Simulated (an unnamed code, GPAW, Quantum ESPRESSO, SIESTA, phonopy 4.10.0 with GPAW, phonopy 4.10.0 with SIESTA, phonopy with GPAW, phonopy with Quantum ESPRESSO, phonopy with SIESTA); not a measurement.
# ScBe3 (Pm-3m): modes at Γ in several programs, part 2 of 2

Wanted: relaxed cell and Γ modes of ScBe3 (Pm-3m), from more than one program.

Quantum ESPRESSO 7.5; DFT LDA, scalar-relativistic, plane waves, JTH PAW pseudopotentials (first level; the others are named where they enter).

So far, highest optical zone-centre mode (no LO-TO term) (cm⁻¹): step 5 (from forces to phonons, Quantum ESPRESSO LDA (own cell)) 459.

The structure was built from a prototype and need not be the compound's stable phase.

### Step 7. From forces to phonons, GPAW LDA

Level of this step: DFT LDA, scalar-relativistic, plane waves, GPAW PAW setups (phonopy 4.10.0 with GPAW).

File phonons.py:

```python
import numpy as np
import phonopy

ph = phonopy.load('phonopy_disp.yaml', produce_fc=False, is_nac=False)
f = np.load('forces.npy')
ph.forces = f - f.mean(axis=1, keepdims=True)
ph.produce_force_constants()
ph.symmetrize_force_constants()
ph.run_qpoints([[0, 0, 0]])
print('THz', np.round(ph.qpoints.frequencies[0], 3))
ph.set_irreps([0, 0, 0], degeneracy_tolerance=0.05)
ph.show_irreps()
```

Command:

```sh
python phonons.py
```

The program printed:

```text
THz [-0.895 -0.895 -0.895 -0.    -0.    -0.    12.812 12.812 12.812 13.749
 13.749 13.749]

-------------------------------
  Irreducible representations
-------------------------------
q-point: [0. 0. 0.]
Point group: m-3m
Point group at q-point: m-3m

Original rotation matrices:

     1         2         3         4         5         6
 --------  --------  --------  --------  --------  --------
  1  0  0  -1  0  0   0 -1  0   0  1  0  -1  0  0   1  0  0
  0  1  0   0 -1  0   1  0  0  -1  0  0   0 -1  0   0  1  0
  0  0  1   0  0 -1   0  0  1   0  0 -1   0  0  1   0  0 -1

     7         8         9        10        11        12
 --------  --------  --------  --------  --------  --------
  0  1  0   0 -1  0   1  0  0  -1  0  0   0 -1  0   0  1  0
 -1  0  0   1  0  0   0 -1  0   0  1  0  -1  0  0   1  0  0
  0  0  1   0  0 -1   0  0 -1   0  0  1   0  0 -1   0  0  1

    13        14        15        16        17        18
 --------  --------  --------  --------  --------  --------
 -1  0  0   1  0  0   0  1  0   0 -1  0   0  0  1   0  0 -1
  0  1  0   0 -1  0   1  0  0  -1  0  0   1  0  0  -1  0  0
  0  0 -1   0  0  1   0  0 -1   0  0  1   0  1  0   0 -1  0

    19        20        21        22        23        24
 --------  --------  --------  --------  --------  --------
  0  0  1   0  0 -1   0  0  1   0  0 -1   0  0  1   0  0 -1
  0 -1  0   0  1  0  -1  0  0   1  0  0   0  1  0   0 -1  0
  1  0  0  -1  0  0   0 -1  0   0  1  0  -1  0  0   1  0  0

    25        26        27        28        29        30
 --------  --------  --------  --------  --------  --------
  0  0 -1   0  0  1   0  0 -1   0  0  1   0  0 -1   0  0  1
  1  0  0  -1  0  0   0 -1  0   0  1  0  -1  0  0   1  0  0
  0 -1  0   0  1  0  -1  0  0   1  0  0   0  1  0   0 -1  0

    31        32        33        34        35        36
 --------  --------  --------  --------  --------  --------
  0  0 -1   0  0  1   0  1  0   0 -1  0   1  0  0  -1  0  0
[...]
37        38        39        40        41        42
 --------  --------  --------  --------  --------  --------
[...]
43        44        45        46        47        48
 --------  --------  --------  --------  --------  --------
[...]
Transformation matrix:

 1.000  0.000  0.000
 0.000  1.000  0.000
 0.000  0.000  1.000

Rotation matrices after transformation matrix:

     E         i        C4        S4       C4^2       sgh
 --------  --------  --------  --------  --------  --------
[...]
C4        S4       C4^2       sgh       C2        sgd
 --------  --------  --------  --------  --------  --------
[...]
C4^2       sgh       C2        sgd       C3        S6
 --------  --------  --------  --------  --------  --------
[...]
C2        sgd       C3        S6        C4        S4
 --------  --------  --------  --------  --------  --------
[...]
C3        S6        C2        sgd       C3        S6
 --------  --------  --------  --------  --------  --------
[...]
C4        S4        C3        S6        C4        S4
 --------  --------  --------  --------  --------  --------
[...]
0  1  0   0 -1  0   0  0  1   0  0 -1   0  0  1   0  0 -1
  1  0  0  -1  0  0   1  0  0  -1  0  0   0 -1  0   0  1  0

    C3        S6        C2        sgd       C3        S6
 --------  --------  --------  --------  --------  --------
  0 -1  0   0  1  0  -1  0  0   1  0  0   0 -1  0   0  1  0
  0  0  1   0  0 -1   0  0  1   0  0 -1   0  0 -1   0  0  1
 -1  0  0   1  0  0   0  1  0   0 -1  0   1  0  0  -1  0  0

    C2        sgd       C3        S6        C4        S4
 --------  --------  --------  --------  --------  --------
 -1  0  0   1  0  0   0  1  0   0 -1  0   1  0  0  -1  0  0
  0  0 -1   0  0  1   0  0 -1   0  0  1   0  0 -1   0  0  1
  0 -1  0   0  1  0  -1  0  0   1  0  0   0  1  0   0 -1  0

Character table:

  1 (  -0.895): T1u
    ( 3,   0.0) ( 3, 180.0) ( 1,   0.0) ( 1, 180.0) ( 1, 180.0) ( 1,   0.0)
    ( 1,   0.0) ( 1, 180.0) ( 1, 180.0) ( 1,   0.0) ( 1, 180.0) ( 1,   0.0)
    ( 1, 180.0) ( 1,   0.0) ( 1, 180.0) ( 1,   0.0) ( 0,   0.0) ( 0,   0.0)
    ( 1, 180.0) ( 1,   0.0) ( 0,   0.0) ( 0,   0.0) ( 1,   0.0) ( 1, 180.0)
    ( 0,   0.0) ( 0,   0.0) ( 1, 180.0) ( 1,   0.0) ( 0,   0.0) ( 0,   0.0)
    ( 1,   0.0) ( 1, 180.0) ( 0,   0.0) ( 0,   0.0) ( 1,   0.0) ( 1, 180.0)
    ( 0,   0.0) ( 0,   0.0) ( 1, 180.0) ( 1,   0.0) ( 0,   0.0) ( 0,   0.0)
    ( 1, 180.0) ( 1,   0.0) ( 0,   0.0) ( 0,   0.0) ( 1,   0.0) ( 1, 180.0)

  4 (  -0.000): T1u
    ( 3,   0.0) ( 3, 180.0) ( 1,   0.0) ( 1, 180.0) ( 1, 180.0) ( 1,   0.0)
    ( 1,   0.0) ( 1, 180.0) ( 1, 180.0) ( 1,   0.0) ( 1, 180.0) ( 1,   0.0)
    ( 1, 180.0) ( 1,   0.0) ( 1, 180.0) ( 1,   0.0) ( 0,   0.0) ( 0,   0.0)
    ( 1, 180.0) ( 1,   0.0) ( 0,   0.0) ( 0,   0.0) ( 1,   0.0) ( 1, 180.0)
    ( 0,   0.0) ( 0,   0.0) ( 1, 180.0) ( 1,   0.0) ( 0,   0.0) ( 0,   0.0)
    ( 1,   0.0) ( 1, 180.0) ( 0,   0.0) ( 0,   0.0) ( 1,   0.0) ( 1, 180.0)
    ( 0,   0.0) ( 0,   0.0) ( 1, 180.0) ( 1,   0.0) ( 0,   0.0) ( 0,   0.0)
    ( 1, 180.0) ( 1,   0.0) ( 0,   0.0) ( 0,   0.0) ( 1,   0.0) ( 1, 180.0)

  7 (  12.812): T2u
[...]
10 (  13.749): T1u
    ( 3,   0.0) ( 3, 180.0) ( 1,   0.0) ( 1, 180.0) ( 1, 180.0) ( 1,   0.0)
    ( 1,   0.0) ( 1, 180.0) ( 1, 180.0) ( 1,   0.0) ( 1, 180.0) ( 1,   0.0)
    ( 1, 180.0) ( 1,   0.0) ( 1, 180.0) ( 1,   0.0) ( 0,   0.0) ( 0,   0.0)
    ( 1, 180.0) ( 1,   0.0) ( 0,   0.0) ( 0,   0.0) ( 1,   0.0) ( 1, 180.0)
    ( 0,   0.0) ( 0,   0.0) ( 1, 180.0) ( 1,   0.0) ( 0,   0.0) ( 0,   0.0)
    ( 1,   0.0) ( 1, 180.0) ( 0,   0.0) ( 0,   0.0) ( 1,   0.0) ( 1, 180.0)
    ( 0,   0.0) ( 0,   0.0) ( 1, 180.0) ( 1,   0.0) ( 0,   0.0) ( 0,   0.0)
    ( 1, 180.0) ( 1,   0.0) ( 0,   0.0) ( 0,   0.0) ( 1,   0.0) ( 1, 180.0)
```

Worked out from the results:

```
highest optical zone-centre mode (no LO-TO term) : 458.6 cm⁻¹
lowest optical zone-centre mode                  : -29.84 cm⁻¹
```

No LO-TO term; unit eigenvectors of the mass-weighted matrix. The modes at Γ (shares of kinetic energy by element, %) (negative means imaginary):

```tsv
mode	frequency (cm⁻¹)	symmetry	Sc %	Be %
1	-29.8	T1u	4	96
2	-29.8	T1u	4	96
3	-29.8	T1u	4	96
4	0.0	T1u	62	38
5	0.0	T1u	62	38
6	0.0	T1u	62	38
7	427.4	T2u	0	100
8	427.4	T2u	0	100
9	427.4	T2u	0	100
10	458.6	T1u	33	67
11	458.6	T1u	33	67
12	458.6	T1u	33	67
```

The highest optical mode goes from 459.3 cm⁻¹ in the first level to 458.6 cm⁻¹ in the same cell.

### Step 8. Side by side: Quantum ESPRESSO LDA JTH PAW 50 (own cell) and GPAW LDA 650

Both runs label their modes, so like is set beside like.

Worked out from the results:

```
root-mean-square difference : 6.74 cm⁻¹
largest difference          : 11.6 cm⁻¹
```

Optical modes, paired by symmetry label. Frequencies side by side, by row:

```tsv
q (reciprocal lattice)	mode	Quantum ESPRESSO LDA JTH PAW 50 (own cell) (cm⁻¹)	GPAW LDA 650 (cm⁻¹)
0 0 0	1	-41.44	-29.84
0 0 0	2	-41.44	-29.84
0 0 0	3	-41.44	-29.84
0 0 0	7	428.6	427.4
0 0 0	8	428.6	427.4
0 0 0	9	428.6	427.4
0 0 0	10	459.3	458.6
0 0 0	11	459.3	458.6
0 0 0	12	459.3	458.6
```

The largest difference on the solved modes is 11.6 cm⁻¹, 2.5 % of the first level's highest frequency, on a mode that goes from 41i to 30i cm⁻¹.

### Step 9. Displaced cells, SIESTA LDA DZP

Strictly confined atomic orbitals (DZP) keep the basis small; forces then carry an error of the basis and a ripple from the real-space grid.

This step: DFT LDA, numerical atomic orbitals (DZP), PseudoDojo norm-conserving pseudopotentials converted to PSML (SIESTA 5.4.2).

File forces.py:

```python
import os
import numpy as np
from ase.io import read, write
from ase.units import Rydberg
from ase.calculators.siesta import Siesta
from ase.calculators.siesta.parameters import Species
from glob import glob

def calculator(label):
    return Siesta(label='siesta', directory=label, command='mpirun -n 4 siesta < PREFIX.fdf > PREFIX.out', xc='PW92', basis_set='DZP',
                  energy_shift=0.02 * Rydberg, mesh_cutoff=800 * Rydberg, spin='non-polarized', pseudo_path=os.path.abspath('pseudo'), symlink_pseudos=True,
                  species=[Species(symbol=e, basis_set='DZP', pseudopotential=e + '.psml') for e in ['Sc', 'Be']],
                  fdf_arguments={'kgrid.MonkhorstPack': ['12 0 0 0.0', '0 12 0 0.0', '0 0 12 0.0'], 'SCF.DM.Tolerance': 1e-6, 'MaxSCFIterations': 200, 'SCF.MustConverge': True,
                                 'ElectronicTemperature': '0.1 eV', 'SCF.Mixer.Weight': 0.2, 'SCF.Mixer.History': 8, 'Diag.ParallelOverK': True, 'PAO.Polarization.NonPerturbative': True,
                                 'Grid.CellSampling': ['0.5 0.5 0.0', '0.5 0.0 0.5', '0.0 0.5 0.5']})

forces = []
for name in sorted(glob('POSCAR-*')):
    atoms = read(name, format='vasp')
    atoms.calc = calculator(name.replace('POSCAR', 'disp'))
    forces.append(atoms.get_forces())
    print(name, 'energy', round(atoms.get_potential_energy(), 6), 'eV  largest force', round(float(abs(forces[-1]).max()), 5), 'eV/A', flush=True)
np.save('forces.npy', np.array(forces))
```

File POSCAR:

```
Sc Be
 1.0000000000000000
     3.6455669000000017    0.0000000000000000    0.0000000000000000
     0.0000000000000000    3.6455669000000017    0.0000000000000000
     0.0000000000000000    0.0000000000000000    3.6455669000000017
 Sc  Be 
   1   3
Direct
  0.0000000000000000  0.0000000000000000  0.0000000000000000
  0.0000000000000000  0.5000000000000000  0.5000000000000000
  0.5000000000000000  0.0000000000000000  0.5000000000000000
  0.5000000000000000  0.5000000000000000  0.0000000000000000
```

File displace.py:

```python
import phonopy
from phonopy.interface.calculator import read_crystal_structure, write_supercells_with_displacements

cell, info = read_crystal_structure('POSCAR', interface_mode='vasp')
ph = phonopy.Phonopy(cell, supercell_matrix=[1, 1, 1], primitive_matrix='P')
ph.generate_displacements(distance=0.02)
write_supercells_with_displacements('vasp', ph.supercell, ph.supercells_with_displacements)
ph.save('phonopy_disp.yaml')
print(len(ph.supercells_with_displacements), 'displaced supercells of', len(ph.supercell), 'atoms')
```

Command:

```sh
python displace.py
python forces.py
```

The program printed:

```text
POSCAR-001 energy -2439.85027 eV  largest force 0.20673 eV/A
POSCAR-002 energy -2439.851889 eV  largest force 0.06881 eV/A
```

Numbers from this step:

| Property | Result |
| --- | --- |
| net force left over, by displaced cell | 4.40e-4, 8.00e-5 eV/Å |

The largest force components lie between 0.069 and 0.21 eV/Å.

### Step 10. From forces to phonons, SIESTA LDA DZP

phonons.py is that of step 7.

Command:

```sh
python phonons.py
```

The program printed:

```text
THz [-6.553 -6.553 -6.553 -0.    -0.     0.    12.685 12.685 12.685 13.079
 13.079 13.079]

-------------------------------
  Irreducible representations
-------------------------------
q-point: [0. 0. 0.]
Point group: m-3m
Point group at q-point: m-3m

Original rotation matrices:

     1         2         3         4         5         6
 --------  --------  --------  --------  --------  --------
  1  0  0  -1  0  0   0 -1  0   0  1  0  -1  0  0   1  0  0
  0  1  0   0 -1  0   1  0  0  -1  0  0   0 -1  0   0  1  0
  0  0  1   0  0 -1   0  0  1   0  0 -1   0  0  1   0  0 -1

     7         8         9        10        11        12
 --------  --------  --------  --------  --------  --------
[...]
13        14        15        16        17        18
 --------  --------  --------  --------  --------  --------
[...]
37        38        39        40        41        42
[...]
43        44        45        46        47        48
[...]
Transformation matrix:

 1.000  0.000  0.000
 0.000  1.000  0.000
 0.000  0.000  1.000
[...]
C4^2       sgh       C2        sgd       C3        S6
[...]
C2        sgd       C3        S6        C4        S4
[...]
C3        S6        C2        sgd       C3        S6
[...]
C4        S4        C3        S6        C4        S4
[...]
C3        S6        C2        sgd       C3        S6
 --------  --------  --------  --------  --------  --------
[...]
C2        sgd       C3        S6        C4        S4
 --------  --------  --------  --------  --------  --------
[...]
0  0 -1   0  0  1   0  0 -1   0  0  1   0  0 -1   0  0  1
  0 -1  0   0  1  0  -1  0  0   1  0  0   0  1  0   0 -1  0

Character table:

  1 (  -6.553): T1u
    ( 3,   0.0) ( 3, 180.0) ( 1,   0.0) ( 1, 180.0) ( 1, 180.0) ( 1,   0.0)
    ( 1,   0.0) ( 1, 180.0) ( 1, 180.0) ( 1,   0.0) ( 1, 180.0) ( 1,   0.0)
    ( 1, 180.0) ( 1,   0.0) ( 1, 180.0) ( 1,   0.0) ( 0,   0.0) ( 0,   0.0)
[...]
4 (  -0.000): T1u
[...]
7 (  12.685): T2u
[...]
10 (  13.079): T1u
[...]
( 0,   0.0) ( 0,   0.0) ( 1, 180.0) ( 1,   0.0) ( 0,   0.0) ( 0,   0.0)
    ( 1, 180.0) ( 1,   0.0) ( 0,   0.0) ( 0,   0.0) ( 1,   0.0) ( 1, 180.0)
```

Worked out from the results:

```
highest optical zone-centre mode (no LO-TO term) : 436.3 cm⁻¹
lowest optical zone-centre mode                  : -218.6 cm⁻¹
```

No LO-TO term; unit eigenvectors of the mass-weighted matrix. The modes at Γ (shares of kinetic energy by element, %) (negative means imaginary):

```tsv
mode	frequency (cm⁻¹)	symmetry	Sc %	Be %
1	-218.6	T1u	4	96
2	-218.6	T1u	4	96
3	-218.6	T1u	4	96
4	0.0	T1u	62	38
5	0.0	T1u	62	38
6	0.0	T1u	62	38
7	423.1	T2u	0	100
8	423.1	T2u	0	100
9	423.1	T2u	0	100
10	436.3	T1u	34	66
11	436.3	T1u	34	66
12	436.3	T1u	34	66
```

Displacements in mode 2 (-218.6 cm⁻¹), the largest set to 1:
```
Sc1  0.00 -0.09  0.03
Be2  0.00 -0.26  0.07
Be3  0.00  1.00  0.07
Be4  0.00 -0.26 -0.27
```

Displacements in mode 11 (436.3 cm⁻¹), the largest set to 1:
```
Sc1  0.00  0.46  0.09
Be2  0.00 -1.00 -0.18
Be3  0.00 -0.31 -0.18
Be4  0.00 -1.00 -0.06
```

The highest optical mode goes from 459 cm⁻¹ in the first level to 436 cm⁻¹ in the same cell.

### Step 11. The two compared: Quantum ESPRESSO LDA JTH PAW 50 (own cell) and SIESTA LDA DZP

Numbers from this step:

| Property | Result |
| --- | --- |
| root-mean-square difference | 103.2 cm⁻¹ |
| largest difference | 177.1 cm⁻¹ |

Optical modes, paired by symmetry label. Frequencies side by side, by row:

```tsv
q (reciprocal lattice)	mode	Quantum ESPRESSO LDA JTH PAW 50 (own cell) (cm⁻¹)	SIESTA LDA DZP (cm⁻¹)
0 0 0	1	-41.44	-218.6
0 0 0	2	-41.44	-218.6
0 0 0	3	-41.44	-218.6
0 0 0	7	428.6	423.1
0 0 0	8	428.6	423.1
0 0 0	9	428.6	423.1
0 0 0	10	459.3	436.3
0 0 0	11	459.3	436.3
0 0 0	12	459.3	436.3
```

The largest difference on the solved modes is 177.1 cm⁻¹, 39 % of the first level's highest frequency, on a mode that goes from 41i to 219i cm⁻¹.

### Step 12. Displaced cells, GPAW LDA dzp

Atomic orbitals (dzp) on a grid make a smaller and less complete basis than plane waves.

This step: DFT LDA, scalar-relativistic, numerical atomic orbitals (dzp), GPAW PAW setups (GPAW 26.7.0).

File forces.py:

```python
import os
import numpy as np
from ase.io import read, write
from gpaw import GPAW, FermiDirac
from glob import glob
from ase.parallel import parprint, world

def calculator(label):
    return GPAW(mode='lcao', basis='dzp', h=0.14, xc='LDA', kpts={'size': (12, 12, 12), 'gamma': True},
                occupations=FermiDirac(0.1), convergence={'density': 1e-7}, maxiter=200, txt=label + '.txt')

forces = []
for name in sorted(glob('POSCAR-*')):
    atoms = read(name, format='vasp')
    atoms.calc = calculator(name.replace('POSCAR', 'disp'))
    forces.append(atoms.get_forces())
    parprint(name, 'energy', round(atoms.get_potential_energy(), 6), 'eV  largest force', round(float(abs(forces[-1]).max()), 5), 'eV/A', flush=True)
if world.rank == 0:
    np.save('forces.npy', np.array(forces))
```

POSCAR is that of step 9.

displace.py is that of step 9.

Command:

```sh
python displace.py
mpirun -n 4 gpaw python forces.py
```

The program printed:

```text
POSCAR-001 energy -15.285371 eV  largest force 0.24952 eV/A
```

The run was cut off at its time limit.

The time allotted to this level ran out, so this level gives no phonons.

### Step 13. All levels side by side

Results are set side by side.

Optical modes at the zone centre, no LO-TO term. Levels:

```tsv
level	volume (Å³/atom)	highest (cm⁻¹)	median (cm⁻¹)	lowest optical (cm⁻¹)	imaginary modes
Quantum ESPRESSO LDA JTH PAW 50 (own cell)	12.11	459.3	428.6	-41.4	3
GPAW LDA 650	12.11	458.6	427.4	-29.8	3
SIESTA LDA DZP	12.11	436.3	423.1	-218.6	3
```

The highest mode spans 436.3 to 459.3 cm⁻¹ over the rows.

### Step 14. Summary of results

| Property | Result |
| --- | --- |
| space group after relaxation | Pm-3m |
| highest and lowest optical mode, Quantum ESPRESSO LDA JTH PAW 50 (own cell) | 459 and -41 cm⁻¹ |
| highest and lowest optical mode, GPAW LDA 650 | 459 and -30 cm⁻¹ |
| highest and lowest optical mode, SIESTA LDA DZP | 436 and -219 cm⁻¹ |
| highest optical zone-centre mode (no LO-TO term) (first level) | 459.3 cm⁻¹ |

In words: With Quantum ESPRESSO LDA the optical modes of ScBe3 at the zone centre run from 41i to 459 cm⁻¹, so the structure is a saddle point at this level. In the first level's cell, GPAW LDA 650 misses Quantum ESPRESSO LDA JTH PAW 50 by 1.5 %, and SIESTA LDA DZP, the farthest, misses it by 22 % of its highest frequency (root mean square). GPAW LDA 650 and SIESTA LDA DZP stand 24 % apart by the same measure. Imaginary modes count as negative numbers here; near zero a small change of the force constants moves a frequency far, so these shares overstate differences in soft modes and another measure could rank the levels otherwise. No phonons were obtained from GPAW LDA dzp. Every level has imaginary modes at the zone centre, so this structure is a saddle point. These are harmonic frequencies at zero temperature: anharmonic shifts and linewidths and thermal expansion are left out. In a metal the frequencies hang on the k mesh and the smearing, most of all near Kohn anomalies. The runs are without spin polarisation, although the cell has an odd electron count or an open d or f shell, so a magnetic state was not tested. The unnamed code's run uses PAW files made for PBE under another functional. The structure is a hypothetical one, built on a prototype. The electrons are smeared by 0.1 eV in the forces, which acts like an electron temperature; in a metal or semimetal, modes can move by several per cent with it and with the k mesh.

[Host names and launcher messages were left out of these logs when they were recorded.]

[Logs are printed without paths, hosts, clocks, repeated set-up lines and the standing remarks that a program may print on its own settings, such as how far it seeks lower states.]

[Hosts, paths, dates, database ids (printed as entryN), source tags and the programs' standing remarks are cut or masked in the printed files.]
